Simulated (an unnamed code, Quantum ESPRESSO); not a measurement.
# K(110), 5 layers, one monolayer of Si on longbridge sites: vacuum level and surface dipole, part 4 of 7

Aim: the work function of each face of K(110), 5 layers, one monolayer of Si on longbridge sites, and how it moves with functional, pseudopotentials and boundary condition.

Quantum ESPRESSO 7.5; plane-wave DFT, PBE, GBRV ultrasoft pseudopotentials; geometry and cross-check by the unnamed code with PAW datasets.

So far. Step 7 (Projections on atomic orbitals): The atomic orbitals miss 0.2 % of the occupied states; for empty states the projections can miss much more. Step 8 (Ground state, with startingpot = atomic): The message: “c_bands (1): too many bands are not converged”. The message is a late symptom: the SCF loop had diverged, with an estimated accuracy of 30.6 Ry in its last cycle.

**9. SCF with pw.x**

A plain periodic run, loosely converged, makes a sound starting density. Its levels are not used.

File esm.pre.in:

```
&control
  prefix = 'esm.pre'
  outdir = './out'
  pseudo_dir = './pseudo'
  calculation = 'scf'
  tprnfor = .true.
/
&system
  ibrav = 0
  nat = 6
  ntyp = 2
  ecutwfc = 40
  ecutrho = 200
  occupations = 'smearing'
  smearing = 'mv'
  degauss = 0.02
/
&electrons
  conv_thr = 1e-05
  mixing_beta = 0.4
  electron_maxstep = 120
  mixing_mode = 'local-TF'
/
ATOMIC_SPECIES
  K   39.0983  k_pbe_v1.4.uspp.F.UPF
  Si  28.0850  si_pbe_v1.uspp.F.UPF
CELL_PARAMETERS angstrom
  3.69816846560000 -2.61500000000000 0.00000000000000
  3.69816846560000 2.61500000000000 0.00000000000000
  0.00000000000000 0.00000000000000 33.79267386240000
ATOMIC_POSITIONS crystal
  K   0.000000000000 0.000000000000 -0.245341116719
  K   0.500000000000 0.500000000000 -0.135904128019
  K   0.000000000000 0.000000000000 -0.026467139419
  K   0.500000000000 0.500000000000 0.084379512886
  K   -0.000000000000 -0.000000000000 0.191032798615
  Si  0.500000000000 0.500000000000 0.245341116719
K_POINTS automatic
  6 6 1 0 0 0
```

Started as:

```console
> OMP_NUM_THREADS=1 mpirun -n 4 pw.x -nk 2 -in esm.pre.in > esm.pre.out
```

What it wrote:

```text
[banner, memory and clock lines left out]
Program PWSCF v.7.5 starts
[citation notice left out]

[...]
Message from routine setup:
[...]
bravais-lattice index     =            0
     lattice parameter (alat)  =       8.5592  a.u.
     unit-cell volume          =    4410.7002 (a.u.)^3
     number of atoms/cell      =            6
     number of atomic types    =            2
     number of electrons       =        49.00
     number of Kohn-Sham states=           30
     kinetic-energy cutoff     =      40.0000  Ry
     charge density cutoff     =     200.0000  Ry
     scf convergence threshold =      1.0E-05
     mixing beta               =       0.4000
     number of iterations used =            8  local-TF  mixing
     Exchange-correlation= SLA  PW   PBE  PBE
                           (   1   4   3   4   0   0   0)

[...]
PseudoPot. # 1 for K  read from file:
     ./pseudo/k_pbe_v1.4.uspp.F.UPF
     Pseudo is Ultrasoft + core correction, Zval =  9.0
     Generated by new atomic code, or converted to UPF format
     Using radial grid of  841 points,  6 beta functions with:
                l(1) =   0
                l(2) =   0
                l(3) =   1
                l(4) =   1
                l(5) =   2
                l(6) =   2
     Q(r) pseudized with  6 coefficients,  rinner =    1.500   1.500   1.500
                                                       1.500   1.500

     PseudoPot. # 2 for Si read from file:
     ./pseudo/si_pbe_v1.uspp.F.UPF
     Pseudo is Ultrasoft + core correction, Zval =  4.0
     Generated by new atomic code, or converted to UPF format
     Using radial grid of  899 points,  6 beta functions with:
                l(1) =   0
                l(2) =   0
                l(3) =   1
                l(4) =   1
                l(5) =   2
                l(6) =   2
     Q(r) pseudized with  8 coefficients,  rinner =    0.900   0.900   0.900
                                                       0.900   0.900

     atomic species   valence    mass     pseudopotential
     K                 9.00    39.09830     K ( 1.00)
     Si                4.00    28.08500     Si( 1.00)

      4 Sym. Ops. (no inversion) found

[...]
number of k points=    13  Marzari-Vanderbilt smearing, width (Ry)=  0.0200
[...]
Dense  grid:   210843 G-vectors     FFT dimensions: (  40,  40, 288)

     Smooth grid:   150611 G-vectors     FFT dimensions: (  36,  36, 270)

     Initial potential from superposition of free atoms

     starting charge      46.4822, renormalised to      49.0000

     negative rho (up, down):  4.475E-04 0.000E+00
     Starting wfcs are   44 randomized atomic wfcs

     Self-consistent Calculation

     iteration #  1     ecut=    40.00 Ry     beta= 0.40
     Davidson diagonalization with overlap
     ethr =  1.00E-02,  avg # of iterations =  4.0

     negative rho (up, down):  6.314E-03 0.000E+00

     total energy              =    -295.08798700 Ry
     estimated scf accuracy    <      26.20818659 Ry

     iteration #  2     ecut=    40.00 Ry     beta= 0.40
[...]
negative rho (up, down):  1.087E-01 0.000E+00

[...]
total energy              =    -291.79444019 Ry
     estimated scf accuracy    <      23.20203551 Ry

     iteration #  3     ecut=    40.00 Ry     beta= 0.40
[...]
negative rho (up, down):  5.541E-02 0.000E+00

[...]
total energy              =    -294.91961271 Ry
     estimated scf accuracy    <      25.27529226 Ry

     iteration #  4     ecut=    40.00 Ry     beta= 0.40
[...]
negative rho (up, down):  3.067E-02 0.000E+00

[...]
total energy              =    -294.06848555 Ry
     estimated scf accuracy    <      17.31481356 Ry

     iteration #  5     ecut=    40.00 Ry     beta= 0.40
[...]
negative rho (up, down):  2.129E-02 0.000E+00

[...]
total energy              =    -294.07966721 Ry
     estimated scf accuracy    <       1.95784184 Ry

     iteration #  6     ecut=    40.00 Ry     beta= 0.40
[...]
negative rho (up, down):  2.352E-02 0.000E+00

[...]
total energy              =    -294.34817632 Ry
     estimated scf accuracy    <       4.79782051 Ry

[...]
iteration # 24     ecut=    40.00 Ry     beta= 0.40
[...]
negative rho (up, down):  1.961E-05 0.000E+00

[...]
total energy              =    -294.29793427 Ry
     estimated scf accuracy    <       0.00009524 Ry

     iteration # 25     ecut=    40.00 Ry     beta= 0.40
[...]
negative rho (up, down):  6.510E-05 0.000E+00

[...]
total energy              =    -294.29795663 Ry
     estimated scf accuracy    <       0.00002206 Ry

     iteration # 26     ecut=    40.00 Ry     beta= 0.40
[...]
negative rho (up, down):  7.501E-05 0.000E+00

[...]
total energy              =    -294.29796106 Ry
     estimated scf accuracy    <       0.00001200 Ry

     iteration # 27     ecut=    40.00 Ry     beta= 0.40
[...]
negative rho (up, down):  3.594E-04 0.000E+00

[...]
End of self-consistent calculation

          k = 0.0000 0.0000 0.0000 ( 18887 PWs)   bands (ev):

   -32.6970 -32.5396 -32.4842 -32.4816 -31.3333 -16.1889 -16.1375 -16.1323
   -16.0205 -15.9957 -15.9826 -15.9728 -15.9454 -15.9372 -15.9332 -15.9274
   -15.9263 -14.8679 -14.8184 -14.7789  -7.0047  -2.4370  -2.1025  -1.5848
    -1.0602  -0.5053   0.3944   0.4288   1.0603   1.0718

          k = 0.1021 0.1443 0.0000 ( 18859 PWs)   bands (ev):

   -32.6964 -32.5390 -32.4835 -32.4811 -31.3326 -16.1872 -16.1487 -16.1350
   -16.0181 -16.0055 -15.9874 -15.9711 -15.9549 -15.9426 -15.9362 -15.9322
   -15.9299 -14.8654 -14.8294 -14.7858  -6.9204  -2.1770  -1.8520  -1.3552
    -0.8604  -0.2982  -0.0182   0.5522   0.7854   1.2440

[...]
the Fermi energy is    -0.3366 ev

!    total energy              =    -294.29796960 Ry
     estimated scf accuracy    <       0.00000488 Ry
     smearing contrib. (-TS)   =      -0.00412730 Ry
     internal energy E=F+TS    =    -294.29384230 Ry

     The total energy is F=E-TS. E is the sum of the following terms:
     one-electron contribution =   -1019.45156693 Ry
     hartree contribution      =     509.22997605 Ry
     xc contribution           =     -48.83283480 Ry
     ewald contribution        =     264.76058338 Ry

     convergence has been achieved in  27 iterations

     negative rho (up, down):  3.594E-04 0.000E+00

     Forces acting on atoms (cartesian axes, Ry/au):

     atom    1 type  1   force =     0.00000000    0.00000000   -0.00086558
     atom    2 type  1   force =     0.00000000    0.00000000   -0.00048708
     atom    3 type  1   force =     0.00000000    0.00000000    0.00134569
     atom    4 type  1   force =     0.00000000    0.00000000   -0.00123796
     atom    5 type  1   force =     0.00000000    0.00000000    0.00145433
     atom    6 type  2   force =     0.00000000    0.00000000   -0.00020940

     Total force =     0.002547     Total SCF correction =     0.002415
     SCF correction compared to forces is large: reduce conv_thr to get better values

[...]
```

Numbers from this step:

```
free energy  : -4004.1279 eV
Fermi energy : -0.3366 eV
```

**10. Ground state: open boundaries by the effective screening medium**

The run with open boundaries is repeated, now from the density of the periodic run.

Open boundaries by another road: assume_isolated = 'esm' with bc1, the slab centred on z = 0.

esm.in is the input of step 9 with these lines changed:

```diff
@@ -1,3 +1,3 @@
 &control
-  prefix = 'esm.pre'
+  prefix = 'esm'
   outdir = './out'
@@ -16,5 +16,7 @@
   degauss = 0.02
+  assume_isolated = 'esm'
+  esm_bc = 'bc1'
 /
 &electrons
-  conv_thr = 1e-05
+  conv_thr = 1e-07
   mixing_beta = 0.4
@@ -22,2 +24,3 @@
   mixing_mode = 'local-TF'
+  startingpot = 'file'
 /
```

Started as:

```console
> cp -r out/esm.pre.save out/esm.save
> OMP_NUM_THREADS=1 mpirun -n 4 pw.x -nk 2 -in esm.in > esm.out
```

What it wrote:

```text
[banner, memory and clock lines left out]
Program PWSCF v.7.5 starts
[citation notice left out]

[...]
Message from routine setup:
[...]
bravais-lattice index     =            0
     lattice parameter (alat)  =       8.5592  a.u.
     unit-cell volume          =    4410.7002 (a.u.)^3
     number of atoms/cell      =            6
     number of atomic types    =            2
     number of electrons       =        49.00
     number of Kohn-Sham states=           30
     kinetic-energy cutoff     =      40.0000  Ry
     charge density cutoff     =     200.0000  Ry
     scf convergence threshold =      1.0E-07
     mixing beta               =       0.4000
     number of iterations used =            8  local-TF  mixing
     Exchange-correlation= SLA  PW   PBE  PBE
                           (   1   4   3   4   0   0   0)

     Effective Screening Medium Method
     Boundary Conditions: Vacuum-Slab-Vacuum
     total charge in unit cell        =   0.0000
     grid points for fit at edges     =        4

[...]
PseudoPot. # 1 for K  read from file:
     ./pseudo/k_pbe_v1.4.uspp.F.UPF
     Pseudo is Ultrasoft + core correction, Zval =  9.0
     Generated by new atomic code, or converted to UPF format
     Using radial grid of  841 points,  6 beta functions with:
                l(1) =   0
                l(2) =   0
                l(3) =   1
                l(4) =   1
                l(5) =   2
                l(6) =   2
     Q(r) pseudized with  6 coefficients,  rinner =    1.500   1.500   1.500
                                                       1.500   1.500

     PseudoPot. # 2 for Si read from file:
     ./pseudo/si_pbe_v1.uspp.F.UPF
     Pseudo is Ultrasoft + core correction, Zval =  4.0
     Generated by new atomic code, or converted to UPF format
     Using radial grid of  899 points,  6 beta functions with:
                l(1) =   0
                l(2) =   0
                l(3) =   1
                l(4) =   1
                l(5) =   2
                l(6) =   2
     Q(r) pseudized with  8 coefficients,  rinner =    0.900   0.900   0.900
                                                       0.900   0.900

     atomic species   valence    mass     pseudopotential
     K                 9.00    39.09830     K ( 1.00)
     Si                4.00    28.08500     Si( 1.00)

      4 Sym. Ops. (no inversion) found

[...]
number of k points=    13  Marzari-Vanderbilt smearing, width (Ry)=  0.0200
[...]
Dense  grid:   210843 G-vectors     FFT dimensions: (  40,  40, 288)

     Smooth grid:   150611 G-vectors     FFT dimensions: (  36,  36, 270)

     The initial density is read from file :
     ./out/esm.save/charge-density

     negative rho (up, down):  3.594E-04 0.000E+00
     Starting wfcs are   44 randomized atomic wfcs

     Self-consistent Calculation

     iteration #  1     ecut=    40.00 Ry     beta= 0.40
     Davidson diagonalization with overlap
     c_bands:  5 eigenvalues not converged
     c_bands:  5 eigenvalues not converged
     c_bands:  5 eigenvalues not converged
     c_bands:  4 eigenvalues not converged
     c_bands:  5 eigenvalues not converged
     c_bands:  4 eigenvalues not converged
     c_bands:  2 eigenvalues not converged
     ethr =  1.00E-05,  avg # of iterations = 75.4

     negative rho (up, down):  1.487E-02 0.000E+00

     total energy              =    -294.10194413 Ry
     estimated scf accuracy    <      21.54146999 Ry

     iteration #  2     ecut=    40.00 Ry     beta= 0.40
[...]
negative rho (up, down):  1.370E-02 0.000E+00

[...]
total energy              =    -294.27939425 Ry
     estimated scf accuracy    <       0.64977979 Ry

     iteration #  3     ecut=    40.00 Ry     beta= 0.40
[...]
negative rho (up, down):  1.329E-02 0.000E+00

[...]
total energy              =    -294.29457632 Ry
     estimated scf accuracy    <       0.12907524 Ry

     iteration #  4     ecut=    40.00 Ry     beta= 0.40
[...]
negative rho (up, down):  8.011E-03 0.000E+00

[...]
total energy              =    -294.28968541 Ry
     estimated scf accuracy    <       0.10284213 Ry

     iteration #  5     ecut=    40.00 Ry     beta= 0.40
[...]
negative rho (up, down):  6.511E-03 0.000E+00

[...]
total energy              =    -294.29139830 Ry
     estimated scf accuracy    <       0.01349954 Ry

     iteration #  6     ecut=    40.00 Ry     beta= 0.40
[...]
c_bands:  1 eigenvalues not converged
[...]
negative rho (up, down):  3.031E-03 0.000E+00

[...]
total energy              =    -294.29214082 Ry
     estimated scf accuracy    <       0.03151140 Ry

[...]
iteration # 30     ecut=    40.00 Ry     beta= 0.40
[...]
c_bands:  2 eigenvalues not converged
     c_bands:  2 eigenvalues not converged
     c_bands:  2 eigenvalues not converged
[...]
negative rho (up, down):  3.201E-04 0.000E+00

[...]
total energy              =    -294.29618608 Ry
     estimated scf accuracy    <       0.00000037 Ry

     iteration # 31     ecut=    40.00 Ry     beta= 0.40
[...]
negative rho (up, down):  3.343E-04 0.000E+00

[...]
total energy              =    -294.29618091 Ry
     estimated scf accuracy    <       0.00000015 Ry

     iteration # 32     ecut=    40.00 Ry     beta= 0.40
[...]
c_bands:  1 eigenvalues not converged
[...]
negative rho (up, down):  3.416E-04 0.000E+00

[...]
total energy              =    -294.29617948 Ry
     estimated scf accuracy    <       0.00000023 Ry

     iteration # 33     ecut=    40.00 Ry     beta= 0.40
[...]
negative rho (up, down):  3.546E-04 0.000E+00

[...]
End of self-consistent calculation

          k = 0.0000 0.0000 0.0000 ( 18887 PWs)   bands (ev):

   -35.9430 -35.7998 -35.7466 -35.7442 -34.5937 -19.4353 -19.3843 -19.3790
   -19.2812 -19.2563 -19.2431 -19.2358 -19.2078 -19.2002 -19.1956 -19.1897
   -19.1892 -18.1282 -18.0812 -18.0396 -10.2763  -5.7013  -5.3684  -4.8527
    -4.3268  -3.7803  -2.9144  -2.8403  -2.2730  -2.1983

          k = 0.1021 0.1443 0.0000 ( 18859 PWs)   bands (ev):

   -35.9424 -35.7992 -35.7459 -35.7438 -34.5931 -19.4336 -19.3955 -19.3818
   -19.2788 -19.2662 -19.2480 -19.2341 -19.2174 -19.2050 -19.1992 -19.1947
   -19.1925 -18.1257 -18.0921 -18.0466 -10.1923  -5.4413  -5.1179  -4.6230
    -4.1271  -3.5730  -3.2850  -2.7526  -2.4843  -2.0829

[...]
the Fermi energy is    -3.6010 ev

!    total energy              =    -294.29617641 Ry
     estimated scf accuracy    <       0.00000007 Ry
     smearing contrib. (-TS)   =      -0.00418040 Ry
     internal energy E=F+TS    =    -294.29199600 Ry

     The total energy is F=E-TS. E is the sum of the following terms:
     one-electron contribution =    5174.94269212 Ry
     hartree contribution      =   -2593.87253008 Ry
     xc contribution           =     -48.82705334 Ry
     ewald contribution        =   -2826.53510471 Ry

     convergence has been achieved in  33 iterations

     negative rho (up, down):  3.546E-04 0.000E+00

     Forces acting on atoms (cartesian axes, Ry/au):

     atom    1 type  1   force =     0.00000000    0.00000000   -0.00046277
     atom    2 type  1   force =     0.00000000    0.00000000    0.00003051
     atom    3 type  1   force =     0.00000000    0.00000000    0.00069028
     atom    4 type  1   force =     0.00000000    0.00000000    0.00051323
     atom    5 type  1   force =     0.00000000    0.00000000    0.00025257
     atom    6 type  2   force =     0.00000000    0.00000000   -0.00033341

     Total force =     0.001063     Total SCF correction =     0.000732
     SCF correction compared to forces is large: reduce conv_thr to get better values

[...]
```

Numbers from this step:

- free energy: -4004.1035 eV
- Fermi energy: -3.601 eV
- vacuum line at the lower end of the cell, over the Fermi level: 2.369 eV
- vacuum line at the upper end of the cell, over the Fermi level: 4.833 eV

Electrostatic potential energy of an electron; zero at the Fermi level. The potential energy, planar mean by z:

z (Å), potential energy, planar mean (eV) and a bar from the least value:
```
      -16       2.37 ########################
      -15       2.37 ########################
      -14       2.37 ########################
      -13       2.36 ########################
      -12       2.33 ########################
      -11       2.18 ########################
      -10       1.57 ######################
       -9      -1.27 ###############
       -8      -5.85 ####
       -7       1.31 #####################
       -6       1.46 ######################
       -5      -4.43 #######
       -4      -2.07 #############
       -3       1.70 ######################
       -2       0.88 ####################
       -1      -7.49 
        0       0.11 ##################
        1       1.85 #######################
        2      -0.09 ##################
        3      -7.25 #
        4       0.79 ####################
        5       1.64 ######################
        6      -2.84 ###########
        7      -1.66 ##############
        8      -2.60 ############
        9       1.53 ######################
       10       4.54 #############################
       11       4.81 ##############################
       12       4.83 ##############################
       13       4.83 ##############################
       14       4.83 ##############################
       15       4.83 ##############################
       16       4.83 ##############################
```

The vacuum levels are read from the outermost 0.7 Å of the cell on either side.

The run needed 33 iterations to bring the estimated error under 1e-07 Ry; the largest force on any atom, held or free, is 0.02 eV/Å.

The upper level is 4.833 eV against 4.825 eV from the periodic run.

(Continued in part 5 of 7.)

[Logs are printed without paths, hosts, clocks, repeated set-up lines and the standing remarks that a program may print on its own settings, such as how far it seeks lower states.]

[Hosts, paths, dates, database ids (printed as entryN), source tags and the programs' standing remarks are cut or masked in the printed files.]

[Maps of the electrostatic potential energy from the unnamed code leave out the sawtooth potential of an applied field or a dipole correction, so their vacuum need not be flat; planar profiles and work functions include it.]
